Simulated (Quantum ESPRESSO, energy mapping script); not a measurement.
# TiBr2 monolayer: exchange couplings from total energies, part 2 of 2

Wanted: the magnetic order of TiBr2 monolayer, its couplings and an estimate of its ordering temperature, by PBE+U (3 eV), QE, GBRV.

PBE with U = 3 eV on Ti d, ortho-atomic projectors; plane waves, U on orthogonalised atomic orbitals unless named otherwise, collinear spin, no spin–orbit coupling.

So far. Step 3 (Order 1: parallel, cell A of 6 atoms): The run ends ferromagnetic.

## Step 4: Run 2 (compensated +−; cell A, 6 atoms)

Level of this step: PBE with U = 3 eV on Ti d, ortho-atomic projectors, GBRV potentials (Quantum ESPRESSO).

This order reverses 4 of the 6 neighbours at 3.63 Å and 4 of the 6 neighbours at 6.29 Å, counted for an average magnetic atom.

Contents of pw.in:

```
&control
  calculation = 'scf'
  prefix = 'pw'
  outdir = './tmp/'
  pseudo_dir = './pseudo/'
  verbosity = 'low'
/
&system
  ibrav = 0
  nat = 6
  ntyp = 3
  ecutwfc = 45
  ecutrho = 360
  nbnd = 38
  occupations = 'smearing'
  smearing = 'fd'
  degauss = 0.00367493
  nspin = 2
  starting_magnetization(1) = 0.0833
  starting_magnetization(2) = -0.0833
/
&electrons
  conv_thr = 1.5e-08
  electron_maxstep = 120
  mixing_beta = 0.3
  mixing_mode = 'plain'
/
ATOMIC_SPECIES
  Ti1 47.8670 Ti.upf
  Ti2 47.8670 Ti.upf
  Br 79.9040 Br.upf
CELL_PARAMETERS angstrom
  3.62899989 0.00000000 0.00000000
  -3.62899989 6.28561219 0.00000000
  0.00000000 0.00000000 18.24600000
ATOMIC_POSITIONS crystal
  Ti1 0.00000000 0.00000000 0.50000000
  Ti2 0.00000000 0.50000000 0.50000000
  Br 0.66666667 0.16666667 0.58895100
  Br 0.66666667 0.66666667 0.58895100
  Br 0.33333333 0.33333333 0.41104900
  Br 0.33333333 0.83333333 0.41104900
K_POINTS automatic
  12 6 1 0 0 0
HUBBARD {ortho-atomic}
U Ti1-3d 3
U Ti2-3d 3
```

Run with:

```sh
OMP_NUM_THREADS=1 mpirun -n 4 pw.x -nk 4 -in pw.in > pw.out
```

Output:

```text
[banner, memory and clock lines left out]
Program PWSCF v.7.5 starts
[...]
unit-cell volume          =    2808.6577 (a.u.)^3
     number of atoms/cell      =            6
[...]
number of electrons       =        52.00
     number of Kohn-Sham states=           38
     kinetic-energy cutoff     =      45.0000  Ry
     charge density cutoff     =     360.0000  Ry
     scf convergence threshold =      1.5E-08
[...]
Exchange-correlation=  SLA  PW   PBX  PBC
[...]
Hubbard projectors: ortho-atomic
     Hubbard parameters of DFT+U (Dudarev formulation) in eV:
[...]
atomic species   magnetization
[...]
4 Sym. Ops., with inversion, found
[...]
number of k points=    25  Fermi-Dirac smearing, width (Ry)=  0.0037
[...]
Number of occupied Hubbard levels =    2.0000
     Atomic wfc used for Hubbard projectors are orthogonalized
[...]
iteration #  1     ecut=    45.00 Ry     beta= 0.30
[...]
Number of occupied Hubbard levels =    5.9185
[...]
total energy              =    -425.78979000 Ry
     estimated scf accuracy    <       1.01497868 Ry
     total magnetization       =    -0.00 Bohr mag/cell
     absolute magnetization    =     3.48 Bohr mag/cell
     iteration #  2     ecut=    45.00 Ry     beta= 0.30
[...]
total energy              =    -426.06170223 Ry
     estimated scf accuracy    <       0.15277145 Ry
     total magnetization       =     0.00 Bohr mag/cell
     absolute magnetization    =     3.47 Bohr mag/cell
     iteration #  3     ecut=    45.00 Ry     beta= 0.30
[...]
total energy              =    -426.09824126 Ry
     estimated scf accuracy    <       0.05973471 Ry
     total magnetization       =     0.00 Bohr mag/cell
     absolute magnetization    =     3.68 Bohr mag/cell
[...]
total energy              =    -426.15938259 Ry
[...]
iteration # 21     ecut=    45.00 Ry     beta= 0.30
[...]
total energy              =    -426.15938547 Ry
     estimated scf accuracy    <       0.00000006 Ry
     total magnetization       =     0.00 Bohr mag/cell
     absolute magnetization    =     3.97 Bohr mag/cell
     iteration # 22     ecut=    45.00 Ry     beta= 0.30
[...]
Magnetic moment per site  (integrated on atomic sphere of radius R)
     atom   1 (R=0.301)  charge= 10.0703  magn=  1.5512
     atom   2 (R=0.301)  charge= 10.0703  magn= -1.5512
[...]
occupation matrix ns (before diag.):
[...]
0.124 -0.000  0.382  0.585 -0.000
       0.000  0.403  0.000 -0.000  0.578
     Number of occupied Hubbard levels =    4.9719
 ------ SPIN UP ------------
          k = 0.0000 0.0000 0.0000 ( 14395 PWs)   bands (ev):
   -57.7085 -56.1540 -34.1662 -33.9907 -33.9102 -33.0130 -32.3513 -32.0557
   -16.8114 -16.3622 -16.0502 -16.0217  -6.4788  -6.0643  -5.7932  -4.3603
    -4.3103  -4.0100  -3.9692  -3.6542  -3.5732  -3.5545  -2.6889  -2.6725
[...]
3.5424   3.6861   3.8058   3.8427   3.9148   4.0864
          k = 0.0000 0.0962 0.0000 ( 14351 PWs)   bands (ev):
[...]
3.3919   3.6745   3.7826   3.9313   3.9787   4.3320
          k = 0.0000 0.1925 0.0000 ( 14308 PWs)   bands (ev):
[...]
3.3742   3.6399   3.7415   4.2618   4.3800   4.6124
          k = 0.0000-0.2887 0.0000 ( 14306 PWs)   bands (ev):
[...]
[... cut ...]
[...]
k = 0.4167-0.0481 0.0000 ( 14298 PWs)   bands (ev):
[...]
k =-0.5000-0.2887 0.0000 ( 14352 PWs)   bands (ev):
[...]
k =-0.5000-0.1925 0.0000 ( 14306 PWs)   bands (ev):
[...]
k =-0.5000-0.0962 0.0000 ( 14306 PWs)   bands (ev):
[...]
------ SPIN DOWN ----------
[...]
k = 0.0000-0.2887 0.0000 ( 14306 PWs)   bands (ev):
[...]
k = 0.2500-0.0481 0.0000 ( 14298 PWs)   bands (ev):
[...]
k = 0.3333-0.0962 0.0000 ( 14307 PWs)   bands (ev):
[...]
k = 0.3333-0.0000 0.0000 ( 14318 PWs)   bands (ev):
[...]
k = 0.4167 0.2406 0.0000 ( 14299 PWs)   bands (ev):
[...]
k = 0.4167 0.4330 0.0000 ( 14318 PWs)   bands (ev):
[...]
k = 0.4167-0.0481 0.0000 ( 14298 PWs)   bands (ev):
[...]
k =-0.5000-0.0962 0.0000 ( 14306 PWs)   bands (ev):
[...]
3.8896   3.9562   4.8424   5.0080   5.2495   5.2849
          k =-0.5000-0.5774 0.0000 ( 14286 PWs)   bands (ev):
[...]
-4.7693  -4.7673  -4.5086  -4.4950  -4.4227  -4.3104  -4.0945  -4.0663
    -1.0379  -0.9597   2.0486   2.5662   2.6318   2.8611   3.0596   3.3106
     3.8856   3.9489   5.1606   5.5973   5.7173   5.8336
     the Fermi energy is     0.1882 ev
!    total energy              =    -426.15938570 Ry
     estimated scf accuracy    <          9.8E-09 Ry
     smearing contrib. (-TS)   =      -0.00000000 Ry
     internal energy E=F+TS    =    -426.15938570 Ry
     The total energy is F=E-TS. E is the sum of the following terms:
     one-electron contribution =   -1474.28359436 Ry
     hartree contribution      =     740.74464310 Ry
     xc contribution           =    -141.22853342 Ry
     ewald contribution        =     448.46019366 Ry
     Hubbard energy            =       0.14790532 Ry
     total magnetization       =    -0.00 Bohr mag/cell
     absolute magnetization    =     3.97 Bohr mag/cell
     convergence has been achieved in  22 iterations
```

Wall time 6.5 min (4 MPI ranks of Arm Neoverse V2, shared host); peak memory 2.5 GiB.

Spin moment in the sphere by atom:

```
atom  spin moment in the sphere (μB)
 Ti1                            1.55
 Ti2                           -1.55
 Br3                            0.00
 Br4                            0.00
 Br5                            0.00
 Br6                            0.00
```

The run ends antiferromagnetic, 61.19 meV a magnetic atom below the parallel order of its cell, a difference that unlike orbital or electronic states can set, not exchange alone.

## Step 5: Parallel start in cell B (9 atoms)

The parallel order again, as the reference for this cell.

Contents of pw.in:

```
&control
  calculation = 'scf'
  prefix = 'pw'
  outdir = './tmp/'
  pseudo_dir = './pseudo/'
  verbosity = 'low'
/
&system
  ibrav = 0
  nat = 9
  ntyp = 2
  ecutwfc = 45
  ecutrho = 360
  nbnd = 57
  occupations = 'smearing'
  smearing = 'fd'
  degauss = 0.00367493
  nspin = 2
  starting_magnetization(1) = 0.0833
/
&electrons
  conv_thr = 2.2e-08
  electron_maxstep = 120
  mixing_beta = 0.3
  mixing_mode = 'plain'
/
ATOMIC_SPECIES
  Ti 47.8670 Ti.upf
  Br 79.9040 Br.upf
CELL_PARAMETERS angstrom
  3.62899989 0.00000000 0.00000000
  -5.44349983 9.42841828 0.00000000
  0.00000000 0.00000000 18.24600000
ATOMIC_POSITIONS crystal
  Ti 0.00000000 0.00000000 0.50000000
  Ti 0.00000000 0.33333333 0.50000000
  Ti 0.00000000 0.66666667 0.50000000
  Br 0.66666667 0.11111111 0.58895100
  Br 0.66666667 0.44444444 0.58895100
  Br 0.66666667 0.77777778 0.58895100
  Br 0.33333333 0.22222222 0.41104900
  Br 0.33333333 0.55555556 0.41104900
  Br 0.33333333 0.88888889 0.41104900
K_POINTS automatic
  12 4 1 0 0 0
HUBBARD {ortho-atomic}
U Ti-3d 3
```

Output:

```text
[banner, memory and clock lines left out]
Program PWSCF v.7.5 starts
[...]
unit-cell volume          =    4212.9865 (a.u.)^3
     number of atoms/cell      =            9
[...]
number of electrons       =        78.00
     number of Kohn-Sham states=           57
     kinetic-energy cutoff     =      45.0000  Ry
     charge density cutoff     =     360.0000  Ry
[...]
The total energy is F=E-TS. E is the sum of the following terms:
     one-electron contribution =   -2211.58923770 Ry
     hartree contribution      =    1111.35421119 Ry
     xc contribution           =    -211.89257326 Ry
     ewald contribution        =     672.69029099 Ry
     Hubbard energy            =       0.21172253 Ry
     total magnetization       =     6.00 Bohr mag/cell
     absolute magnetization    =     6.17 Bohr mag/cell
     convergence has been achieved in  15 iterations
[key lines of the parts left out:]
!    total energy              =    -639.22558625 Ry
the Fermi energy is     0.4076 ev
```

Elapsed: 7.7 min, on 4 MPI ranks; peak memory 3.8 GiB.

The run ends ferromagnetic. For each magnetic atom its energy differs from the parallel run of the first cell by 0.00 meV, an error that one common reference would have brought in.

## Step 6: Uncompensated ++− start in cell B (9 atoms)

This order reverses 2.67 of the 6 neighbours at 3.63 Å and 4 of the 6 neighbours at 6.29 Å, counted for an average magnetic atom.

Changes to pw.in since step 5:

```diff
@@ -10,6 +10,6 @@
   nat = 9
-  ntyp = 2
+  ntyp = 3
   ecutwfc = 45
   ecutrho = 360
-  nbnd = 57
+  nbnd = 55
   occupations = 'smearing'
@@ -19,2 +19,3 @@
   starting_magnetization(1) = 0.0833
+  starting_magnetization(2) = -0.0833
 /
@@ -27,3 +28,4 @@
 ATOMIC_SPECIES
-  Ti 47.8670 Ti.upf
+  Ti1 47.8670 Ti.upf
+  Ti2 47.8670 Ti.upf
   Br 79.9040 Br.upf
@@ -34,5 +36,5 @@
 ATOMIC_POSITIONS crystal
-  Ti 0.00000000 0.00000000 0.50000000
-  Ti 0.00000000 0.33333333 0.50000000
-  Ti 0.00000000 0.66666667 0.50000000
+  Ti1 0.00000000 0.00000000 0.50000000
+  Ti1 0.00000000 0.33333333 0.50000000
+  Ti2 0.00000000 0.66666667 0.50000000
   Br 0.66666667 0.11111111 0.58895100
@@ -46,2 +48,3 @@
 HUBBARD {ortho-atomic}
-U Ti-3d 3
+U Ti1-3d 3
+U Ti2-3d 3
```

Output:

```text
[banner, memory and clock lines left out]
Program PWSCF v.7.5 starts
[...]
unit-cell volume          =    4212.9865 (a.u.)^3
     number of atoms/cell      =            9
[...]
number of electrons       =        78.00
     number of Kohn-Sham states=           55
     kinetic-energy cutoff     =      45.0000  Ry
     charge density cutoff     =     360.0000  Ry
[...]
The total energy is F=E-TS. E is the sum of the following terms:
     one-electron contribution =   -2211.48299936 Ry
     hartree contribution      =    1111.19831446 Ry
     xc contribution           =    -211.85892495 Ry
     ewald contribution        =     672.69029099 Ry
     Hubbard energy            =       0.21871175 Ry
     total magnetization       =     2.00 Bohr mag/cell
     absolute magnetization    =     6.01 Bohr mag/cell
     convergence has been achieved in  26 iterations
[key lines of the parts left out:]
!    total energy              =    -639.23460711 Ry
the Fermi energy is     0.3119 ev
```

Elapsed: 13 min, on 4 MPI ranks; peak memory 3.8 GiB.

The run ends ferrimagnetic, 40.91 meV a magnetic atom below the parallel order of its cell, a difference that unlike orbital or electronic states can set, not exchange alone.

## Step 7: Run 5 (parallel; cell C, 9 atoms)

A new cell needs its own zero of energy.

This run holds the same structure in another cell (a 3.629 → 6.286 Å, γ 120.0 → 30.0°).

Contents of pw.in:

```
&control
  calculation = 'scf'
  prefix = 'pw'
  outdir = './tmp/'
  pseudo_dir = './pseudo/'
  verbosity = 'low'
/
&system
  ibrav = 0
  nat = 9
  ntyp = 2
  ecutwfc = 45
  ecutrho = 360
  nbnd = 57
  occupations = 'smearing'
  smearing = 'fd'
  degauss = 0.00367493
  nspin = 2
  starting_magnetization(1) = 0.0833
/
&electrons
  conv_thr = 2.2e-08
  electron_maxstep = 120
  mixing_beta = 0.3
  mixing_mode = 'plain'
/
ATOMIC_SPECIES
  Ti 47.8670 Ti.upf
  Br 79.9040 Br.upf
CELL_PARAMETERS angstrom
  0.00000000 6.28561219 0.00000000
  -5.44349983 9.42841828 0.00000000
  0.00000000 0.00000000 18.24600000
ATOMIC_POSITIONS crystal
  Ti 0.00000000 0.00000000 0.50000000
  Ti 0.00000000 0.33333333 0.50000000
  Ti 0.00000000 0.66666667 0.50000000
  Br 0.66666667 0.66666667 0.58895100
  Br 0.66666667 0.00000000 0.58895100
  Br 0.66666667 0.33333333 0.58895100
  Br 0.33333333 0.00000000 0.41104900
  Br 0.33333333 0.33333333 0.41104900
  Br 0.33333333 0.66666667 0.41104900
K_POINTS automatic
  11 11 1 0 0 0
HUBBARD {ortho-atomic}
U Ti-3d 3
```

Output:

```text
[banner, memory and clock lines left out]
Program PWSCF v.7.5 starts
[...]
unit-cell volume          =    4212.9865 (a.u.)^3
     number of atoms/cell      =            9
[...]
number of electrons       =        78.00
     number of Kohn-Sham states=           57
     kinetic-energy cutoff     =      45.0000  Ry
     charge density cutoff     =     360.0000  Ry
[...]
The total energy is F=E-TS. E is the sum of the following terms:
     one-electron contribution =   -2211.59037919 Ry
     hartree contribution      =    1111.35543894 Ry
     xc contribution           =    -211.89265999 Ry
     ewald contribution        =     672.69029135 Ry
     Hubbard energy            =       0.21172291 Ry
     total magnetization       =     6.00 Bohr mag/cell
     absolute magnetization    =     6.17 Bohr mag/cell
     convergence has been achieved in  15 iterations
[key lines of the parts left out:]
!    total energy              =    -639.22558599 Ry
the Fermi energy is     0.4075 ev
```

Elapsed: 9.9 min, on 4 MPI ranks; peak memory 4.1 GiB; 40 min of CPU time.

The run ends ferromagnetic. For each magnetic atom its energy differs from the parallel run of the first cell by 0.00 meV, an error that one common reference would have brought in.

## Step 8: Order 6: uncompensated ++−, cell C of 9 atoms

This order reverses 4 of the 6 neighbours at 3.63 Å and 0 of the 6 neighbours at 6.29 Å, counted for an average magnetic atom.

Changes to pw.in since step 7:

```diff
@@ -10,6 +10,6 @@
   nat = 9
-  ntyp = 2
+  ntyp = 3
   ecutwfc = 45
   ecutrho = 360
-  nbnd = 57
+  nbnd = 55
   occupations = 'smearing'
@@ -19,2 +19,3 @@
   starting_magnetization(1) = 0.0833
+  starting_magnetization(2) = -0.0833
 /
@@ -27,3 +28,4 @@
 ATOMIC_SPECIES
-  Ti 47.8670 Ti.upf
+  Ti1 47.8670 Ti.upf
+  Ti2 47.8670 Ti.upf
   Br 79.9040 Br.upf
@@ -34,5 +36,5 @@
 ATOMIC_POSITIONS crystal
-  Ti 0.00000000 0.00000000 0.50000000
-  Ti 0.00000000 0.33333333 0.50000000
-  Ti 0.00000000 0.66666667 0.50000000
+  Ti1 0.00000000 0.00000000 0.50000000
+  Ti1 0.00000000 0.33333333 0.50000000
+  Ti2 0.00000000 0.66666667 0.50000000
   Br 0.66666667 0.66666667 0.58895100
@@ -46,2 +48,3 @@
 HUBBARD {ortho-atomic}
-U Ti-3d 3
+U Ti1-3d 3
+U Ti2-3d 3
```

Output:

```text
[banner, memory and clock lines left out]
Program PWSCF v.7.5 starts
[...]
unit-cell volume          =    4212.9865 (a.u.)^3
     number of atoms/cell      =            9
[...]
number of electrons       =        78.00
     number of Kohn-Sham states=           55
     kinetic-energy cutoff     =      45.0000  Ry
     charge density cutoff     =     360.0000  Ry
[...]
The total energy is F=E-TS. E is the sum of the following terms:
     one-electron contribution =   -2210.96868177 Ry
     hartree contribution      =    1110.40071512 Ry
     xc contribution           =    -211.61642102 Ry
     ewald contribution        =     672.69029135 Ry
     Hubbard energy            =       0.40683446 Ry
     total magnetization       =     1.67 Bohr mag/cell
     absolute magnetization    =     5.89 Bohr mag/cell
     convergence has been achieved in  27 iterations
[key lines of the parts left out:]
!    total energy              =    -639.09756296 Ry
the Fermi energy is    -0.2283 ev
```

Run time: 16 min. Hardware: 4 MPI ranks; peak memory 4.4 GiB.

The run ends ferrimagnetic, 603.97 meV a magnetic atom above the parallel order of its cell, a difference that unlike orbital or electronic states can set, not exchange alone (energies taken at zero occupation width, not the printed F).

## Step 9: Parallel start in cell D (12 atoms)

The parallel order again, as the reference for this cell.

Contents of pw.in:

```
&control
  calculation = 'scf'
  prefix = 'pw'
  outdir = './tmp/'
  pseudo_dir = './pseudo/'
  verbosity = 'low'
/
&system
  ibrav = 0
  nat = 12
  ntyp = 2
  ecutwfc = 45
  ecutrho = 360
  nbnd = 74
  occupations = 'smearing'
  smearing = 'fd'
  degauss = 0.00367493
  nspin = 2
  starting_magnetization(1) = 0.0833
/
&electrons
  conv_thr = 3.0e-08
  electron_maxstep = 120
  mixing_beta = 0.3
  mixing_mode = 'plain'
/
ATOMIC_SPECIES
  Ti 47.8670 Ti.upf
  Br 79.9040 Br.upf
CELL_PARAMETERS angstrom
  0.00000000 6.28561219 0.00000000
  -7.25799978 12.57122438 0.00000000
  0.00000000 0.00000000 18.24600000
ATOMIC_POSITIONS crystal
  Ti 0.00000000 0.00000000 0.50000000
  Ti 0.00000000 0.25000000 0.50000000
  Ti 0.00000000 0.50000000 0.50000000
  Ti 0.00000000 0.75000000 0.50000000
  Br 0.66666667 0.75000000 0.58895100
  Br 0.66666667 0.00000000 0.58895100
  Br 0.66666667 0.25000000 0.58895100
  Br 0.66666667 0.50000000 0.58895100
  Br 0.33333333 0.00000000 0.41104900
  Br 0.33333333 0.25000000 0.41104900
  Br 0.33333333 0.50000000 0.41104900
  Br 0.33333333 0.75000000 0.41104900
K_POINTS automatic
  12 6 1 0 0 0
HUBBARD {ortho-atomic}
U Ti-3d 3
```

Output:

```text
Program PWSCF v.7.5 starts
[...]
unit-cell volume          =    5617.3153 (a.u.)^3
     number of atoms/cell      =           12
[...]
number of electrons       =       104.00
     number of Kohn-Sham states=           74
     kinetic-energy cutoff     =      45.0000  Ry
     charge density cutoff     =     360.0000  Ry
     scf convergence threshold =      3.0E-08
[...]
Exchange-correlation=  SLA  PW   PBX  PBC
[...]
total energy              =    -852.30059318 Ry
     estimated scf accuracy    <       0.00033782 Ry
     total magnetization       =     8.00 Bohr mag/cell
     absolute magnetization    =     8.23 Bohr mag/cell
     iteration # 11     ecut=    45.00 Ry     beta= 0.30
[...]
total energy              =    -852.30069368 Ry
     estimated scf accuracy    <       0.00005815 Ry
     total magnetization       =     8.00 Bohr mag/cell
     absolute magnetization    =     8.23 Bohr mag/cell
     iteration # 12     ecut=    45.00 Ry     beta= 0.30
```

The job ended after 27 min (4 MPI ranks; peak memory 6.7 GiB).

The run was stopped unfinished when the time set aside for it ran out, so what it printed is not taken as a result.

## Step 10: From energies to couplings

Each energy difference is a sum of couplings weighted by the pairs that the order reverses. A few near shells are fitted to the differences by least squares. Energies are those extrapolated to zero occupation width, not the free energies F.

The orders side by side; each is measured from the parallel order in the same cell and on the same mesh:

```
                      order  atoms  energy (meV a magnetic atom)  moments (μB)  moments kept as typed  opposed neighbours at 3.63, 6.29 Å
         parallel in cell A      6                          0.00          1.59                    yes                                0, 0
   compensated +− in cell A      6                        -61.19          1.55                    yes                                4, 4
         parallel in cell B      9                          0.00          1.59                    yes                                0, 0
uncompensated ++− in cell B      9                        -40.91  1.55 to 1.57                    yes                             2.67, 4
         parallel in cell C      9                          0.00          1.59                    yes                                0, 0
uncompensated ++− in cell C      9                        603.97  1.46 to 1.58                    yes                                4, 0
```

Fitted to E = −Σ J e·e over ordered pairs of unit vectors (J > 0 favours parallel moments):

```
 pair  distance (Å)  neighbours  J (meV)
Ti–Ti          3.63           6     71.1
Ti–Ti          6.29           6    -65.7
```

## Step 11: Summary of results

```
couplings : not to be trusted
```

What this shows: The warning signs here (some orders are gapless and others have a gap; open shells started apart) can come from unlike orbital states, and these open shells were not started from one set of occupation matrices, so the fitted couplings are not taken as the crystal's.

[Logs and program files are shortened in this print: banners, set-up blocks, solver, clock and traceback lines can be left out without a mark of their own.]

[Logs are printed without paths, hosts, clocks, repeated set-up lines and the standing remarks that a program may print on its own settings, such as how far it seeks lower states.]

[Hosts, paths, dates, database ids (printed as entryN), source tags and the programs' standing remarks are cut or masked in the printed files.]

[Where a cell is said to come from a database of computed structures, the database is the Materials Project.]
